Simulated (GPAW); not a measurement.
# Settings that the conductance of a Zr chain with one Au atom in line needs, part 3 of 3

Wanted: a convergence study of zero-bias transport through a Zr chain with one Au atom in line, with run times.

GPAW 26.7.0; GPAW LCAO, PAW setups; Landauer transmission from Green's functions with principal layers (ASE), zero bias.

So far, transmission at the Fermi level (one spin): step 2 (base settings) 2.08; step 13 (broadening 1.00e-6 eV) 2.09; step 14 (broadening 0.001 eV) 2.06; step 15 (broadening 0.01 eV) 1.82; step 16 (broadening 0.05 eV) 1.06.

## (18) Varying the density threshold: conv = 0.1

The Hamiltonian is taken from the last density. The density threshold is one of the tests that end the cycle; the energy must settle too, so a loose value may not be the test that decides.

This step: GPAW LCAO, PAW setups; Landauer transmission from Green's functions with principal layers (ASE), zero bias (GPAW 26.7.0).

run.py reads:

```python
import json
import numpy as np
from ase import Atoms
from ase.transport.calculators import TransportCalculator
from gpaw import GPAW, FermiDirac
from gpaw.lcao.tools import get_lcao_hamiltonian
from scipy.linalg import eigh

# The junction with lead layers at both ends, along the third cell vector
device = Atoms(
    ['Zr', 'Zr', 'Zr', 'Zr', 'Zr', 'Zr', 'Au', 'Zr', 'Zr', 'Zr', 'Zr', 'Zr', 'Zr'],
    positions=[
        [4.50000, 4.50000, 1.30000],
        [4.50000, 4.50000, 3.90000],
        [4.50000, 4.50000, 6.50000],
        [4.50000, 4.50000, 9.10000],
        [4.50000, 4.50000, 11.70000],
        [4.50000, 4.50000, 14.30000],
        [4.50000, 4.50000, 16.79110],
        [4.50000, 4.50000, 19.28220],
        [4.50000, 4.50000, 21.88220],
        [4.50000, 4.50000, 24.48220],
        [4.50000, 4.50000, 27.08220],
        [4.50000, 4.50000, 29.68220],
        [4.50000, 4.50000, 32.28220]],
    cell=[[9.0, 0.0, 0.0], [0.0, 9.0, 0.0], [0.0, 0.0, 33.5822]],
    pbc=True)

# One principal layer of the lead: the first 4 atoms of the device
lead = Atoms(
    ['Zr', 'Zr', 'Zr', 'Zr'],
    positions=[
        [4.50000, 4.50000, 1.30000],
        [4.50000, 4.50000, 3.90000],
        [4.50000, 4.50000, 6.50000],
        [4.50000, 4.50000, 9.10000]],
    cell=[[9.0, 0.0, 0.0], [0.0, 9.0, 0.0], [0.0, 0.0, 10.4]],
    pbc=True)

settings = dict(mode='lcao', basis='szp(dzp)', xc='LDA', h=0.2,
                occupations=FermiDirac(0.1), maxiter=250,
                mixer=dict(beta=0.1, nmaxold=8, weight=100.0),
                convergence=dict(density=0.1))
energies = np.arange(-2, 2 + 1e-9, 0.05)
eta = 0.0001
n1, n2 = 1, 1
# k and -k transmit alike, so half of the mesh across the current serves
mesh = [(i, j) for i in range(n1) for j in range(n2) if (i, j) <= (-i % n1, -j % n2)]
weights = np.array([1 if (i, j) == (-i % n1, -j % n2) else 2 for i, j in mesh]) / (n1 * n2)

# [... helper functions left out ...]
fermi_lead = ground_state(lead, (1, 1, 11), 'lead.txt')
fermi_device = ground_state(device, (1, 1, 3), 'device.txt')
# [... loop over the mesh left out, but for ...]
        # Shift the lead onto the potential of the device's first layer
        shift = ((H[:, 0, 0] - H0[:, 0, 0]) / S0[0, 0]).real.mean()
# [...]
kT = 8.617333e-5 * 300
bias = [0.1, 0.2, 0.5, 1.0, 1.5, 2.0]
# [... integrals and printing left out ...]
```

On the command line:

```console
$ OMP_NUM_THREADS=1 OPENBLAS_NUM_THREADS=1 python run.py
```

Output:

```text
basis functions: device 201, principal layer 64
Fermi level: lead -1.9205 eV, device -1.9074 eV; lead shifted by -0.0073 eV
largest coupling past the next layer 9.77e-06 eV, largest misfit of the first layer 0.035 eV
  E-E_F (eV)   T (one spin)  [channel counts left out]
    -2.000    5.4666e-01
    -1.950    5.8214e-01
    -1.900    6.1160e-01
    -1.850    6.3539e-01
    -1.800    6.5418e-01
    -1.750    6.6885e-01
    -1.700    6.8025e-01
    -1.650    6.8927e-01
    -1.600    6.9670e-01
    -1.550    7.0320e-01
    -1.500    7.2382e-01
    -1.450    7.4878e-01
    -1.400    7.8427e-01
    -1.350    8.3568e-01
    -1.300    9.0481e-01
    -1.250    9.8727e-01
[...]
1.650    1.0268e+00
     1.700    1.0240e+00
     1.750    1.0207e+00
     1.800    1.0155e+00
     1.850    1.0112e+00
     1.900    1.0061e+00
     1.950    1.0003e+00
     2.000    9.9408e-01
conductance at 300 K: 2.0707 G0 a cell; thermopower -0.6969 uV/K
current from the zero-bias T(E) at 0.1 V: 16.057 uA
current from the zero-bias T(E) at 0.2 V: 32.199 uA
current from the zero-bias T(E) at 0.5 V: 81.414 uA
current from the zero-bias T(E) at 1.0 V: 161.2 uA
current from the zero-bias T(E) at 1.5 V: 234.98 uA
current from the zero-bias T(E) at 2.0 V: 299.86 uA
```

Wall time 50 s (1 thread of Arm Neoverse V2, shared host); peak memory 1.2 GiB.

Numbers from this step:

```
conductance                                    : 2.071 G₀
largest coupling past the next principal layer : 9.77e-6 eV
largest misfit of the first principal layer    : 0.03530 eV
shift that aligns the lead                     : -0.007284 eV
transmission at the Fermi level (one spin)     : 2.067
```

One spin. The transmission, zone mean by energy, zero at the Fermi level:

energy (eV), transmission, zone mean and a bar from the least value:
```
   -2.000       0.55 
   -1.800       0.65 ##
   -1.600       0.70 ###
   -1.400       0.78 ####
   -1.200       1.07 #########
   -1.000       1.40 ###############
   -0.800       1.62 ###################
   -0.600       1.86 #######################
   -0.400       2.01 ##########################
   -0.200       2.06 ###########################
    0.000       2.07 ###########################
    0.200       2.23 ##############################
    0.400       2.09 ############################
    0.600       2.00 ##########################
    0.800       1.88 ########################
    1.000       1.72 #####################
    1.100       1.90 ########################
    1.200       1.05 #########
    1.400       1.04 #########
    1.600       1.03 #########
    1.800       1.02 ########
    2.000       0.99 ########
```

Not self-consistent under bias; the bias window is split evenly. Current through one cell, from the zero-bias transmission against bias:

```csv
bias (V),"current through one cell, from the zero-bias transmission (μA)"
0.100,16.1
0.200,32.2
0.500,81.4
1.000,161
1.500,235
2.000,300
```

The conductance, 2.07 G₀, lies 1.0 % below that of the base run.

## (19) Density threshold: conv = 0.01

Edit run.py of step 18 so:

```diff
@@ -42,3 +42,3 @@
                 mixer=dict(beta=0.1, nmaxold=8, weight=100.0),
-                convergence=dict(density=0.1))
+                convergence=dict(density=0.01))
 energies = np.arange(-2, 2 + 1e-9, 0.05)
```

Output:

```text
basis functions: device 201, principal layer 64
Fermi level: lead -1.9205 eV, device -1.9074 eV; lead shifted by -0.0073 eV
largest coupling past the next layer 9.77e-06 eV, largest misfit of the first layer 0.035 eV
  E-E_F (eV)   T (one spin)  [channel counts left out]
    -2.000    5.4666e-01
    -1.950    5.8214e-01
    -1.900    6.1160e-01
    -1.850    6.3539e-01
    -1.800    6.5418e-01
    -1.750    6.6885e-01
    -1.700    6.8025e-01
    -1.650    6.8927e-01
    -1.600    6.9670e-01
    -1.550    7.0320e-01
    -1.500    7.2382e-01
    -1.450    7.4878e-01
    -1.400    7.8427e-01
    -1.350    8.3568e-01
    -1.300    9.0481e-01
    -1.250    9.8727e-01
[...]
1.650    1.0268e+00
     1.700    1.0240e+00
     1.750    1.0207e+00
     1.800    1.0155e+00
     1.850    1.0112e+00
     1.900    1.0061e+00
     1.950    1.0003e+00
     2.000    9.9408e-01
conductance at 300 K: 2.0707 G0 a cell; thermopower -0.6969 uV/K
current from the zero-bias T(E) at 0.1 V: 16.057 uA
current from the zero-bias T(E) at 0.2 V: 32.199 uA
current from the zero-bias T(E) at 0.5 V: 81.414 uA
current from the zero-bias T(E) at 1.0 V: 161.2 uA
current from the zero-bias T(E) at 1.5 V: 234.98 uA
current from the zero-bias T(E) at 2.0 V: 299.86 uA
```

It took 50 s on 1 thread; peak memory 1.2 GiB.

One spin. The transmission, zone mean by energy, zero at the Fermi level:

```csv
energy (eV),"transmission, zone mean"
-2.00,0.547
-1.85,0.635
-1.70,0.680
-1.60,0.697
-1.45,0.749
-1.30,0.905
-1.15,1.15
-1.05,1.35
-0.90,1.50
-0.75,1.69
-0.60,1.86
-0.50,1.95
-0.35,2.02
-0.20,2.06
-0.05,2.07
0.00,2.07
0.05,2.07
0.20,2.23
0.35,2.12
0.50,2.05
0.60,2.00
0.75,1.91
0.90,1.79
1.05,1.74
1.10,1.90
1.15,1.05
1.30,1.04
1.45,1.04
1.60,1.03
1.70,1.02
1.85,1.01
2.00,0.994
```

Not self-consistent under bias; the bias window is split evenly. Table of current through one cell, from the zero-bias transmission by bias:

```csv
bias (V),"current through one cell, from the zero-bias transmission (μA)"
0.100,16.1
0.200,32.2
0.500,81.4
1.000,161
1.500,235
2.000,300
```

The conductance, 2.07 G₀, lies 1.0 % below that of the base run.

## (20) Varying the density threshold: conv = 0.001

Edit run.py of step 19 so:

```diff
@@ -42,3 +42,3 @@
                 mixer=dict(beta=0.1, nmaxold=8, weight=100.0),
-                convergence=dict(density=0.01))
+                convergence=dict(density=0.001))
 energies = np.arange(-2, 2 + 1e-9, 0.05)
```

Output:

```text
basis functions: device 201, principal layer 64
Fermi level: lead -1.9246 eV, device -1.9213 eV; lead shifted by 0.0052 eV
largest coupling past the next layer 9.78e-06 eV, largest misfit of the first layer 0.034 eV
  E-E_F (eV)   T (one spin)  [channel counts left out]
    -2.000    5.1279e-01
    -1.950    5.4091e-01
    -1.900    5.6692e-01
[...]
1.950    1.0009e+00
     2.000    9.9753e-01
conductance at 300 K: 2.094 G0 a cell; thermopower -1.05 uV/K
current from the zero-bias T(E) at 0.1 V: 16.237 uA
current from the zero-bias T(E) at 0.2 V: 32.535 uA
current from the zero-bias T(E) at 0.5 V: 81.62 uA
current from the zero-bias T(E) at 1.0 V: 160.56 uA
current from the zero-bias T(E) at 1.5 V: 233.28 uA
current from the zero-bias T(E) at 2.0 V: 297.89 uA
```

Elapsed: 61 s, on 1 thread; peak memory 1.2 GiB.

The conductance equals that of the base run to 0.2 %.

## (21) Density threshold: conv = 1e-06

Edit run.py of step 20 so:

```diff
@@ -42,3 +42,3 @@
                 mixer=dict(beta=0.1, nmaxold=8, weight=100.0),
-                convergence=dict(density=0.001))
+                convergence=dict(density=1e-06))
 energies = np.arange(-2, 2 + 1e-9, 0.05)
```

Output:

```text
basis functions: device 201, principal layer 64
Fermi level: lead -1.9246 eV, device -1.9210 eV; lead shifted by 0.0032 eV
largest coupling past the next layer 9.78e-06 eV, largest misfit of the first layer 0.030 eV
  E-E_F (eV)   T (one spin)  [channel counts left out]
    -2.000    5.1672e-01
    -1.950    5.4342e-01
    -1.900    5.6815e-01
[...]
1.950    1.0004e+00
     2.000    9.9713e-01
conductance at 300 K: 2.0905 G0 a cell; thermopower -1.166 uV/K
current from the zero-bias T(E) at 0.1 V: 16.212 uA
current from the zero-bias T(E) at 0.2 V: 32.5 uA
current from the zero-bias T(E) at 0.5 V: 81.583 uA
current from the zero-bias T(E) at 1.0 V: 160.64 uA
current from the zero-bias T(E) at 1.5 V: 233.56 uA
current from the zero-bias T(E) at 2.0 V: 298.36 uA
```

Wall time 93 s (1 thread); peak memory 1.2 GiB.

The conductance equals that of the base run to 0.2 %.

## (22) Convergence in the density threshold

The runs and the base run on one axis.

This step: convergence of the conductance (GPAW 26.7.0).

Table of conductance by log10 of the density threshold:

```csv
log10 of the density threshold,conductance (G₀)
-6.00,2.09
-4.00,2.09
-3.00,2.09
-2.00,2.07
-1.00,2.07
```

## (23) What came out

```json
{"conductance at the base settings": "2.09 G₀", "range over the k-points along the junction cell (1 to 6)": "2.09 to 2.12 G₀", "range over the grid spacing (0.14 to 0.3 Å)": "2.09 to 2.09 G₀", "range over the broadening (1.0e-6 to 0.05 eV)": "1.06 to 2.09 G₀", "range over the density threshold (1.0e-6 to 0.1)": "2.07 to 2.09 G₀"}
```

In words: At the base settings the conductance, averaged at 300 K, is 2.09 G₀. In the k-points along the junction cell, no value tried moves the conductance by 3 %. In the grid spacing, no value tried moves the conductance by 3 %. In the broadening, 0.001 eV already gives the conductance within 3 % of the finest value tried; currents at finite bias may need more. In the density threshold, no value tried moves the conductance by 3 %. The thresholds 0.01 and 0.1 ended after the same number of SCF steps: the energy test stopped those runs, so they are one result, not a plateau. Over the ranges tried, the broadening moves it most, counted as a ratio. The geometry was built from estimated bond lengths and not relaxed, so the numbers describe this model structure. The run had no spin polarisation, so a magnetic state, which chains and small molecules with open shells often have, wasn't tested. Spin-orbit coupling is left out, which matters for the heavy atoms here. An evenly spaced straight chain is an idealisation: free chains tend to dimerise, zigzag or, where a band edge lies near the Fermi level, turn magnetic. The currents use the zero-bias T(E) throughout, which holds only while the bias is small against the distance to the nearest feature. The thermopower isn't quoted: it samples T(E) farther from the Fermi level than the conductance does, and the energy grid wasn't tested for it.

[Logs are printed without paths, hosts, clocks, repeated set-up lines and the standing remarks that a program may print on its own settings, such as how far it seeks lower states.]

[Hosts, paths, dates, database ids (printed as entryN), source tags and the programs' standing remarks are cut or masked in the printed files.]
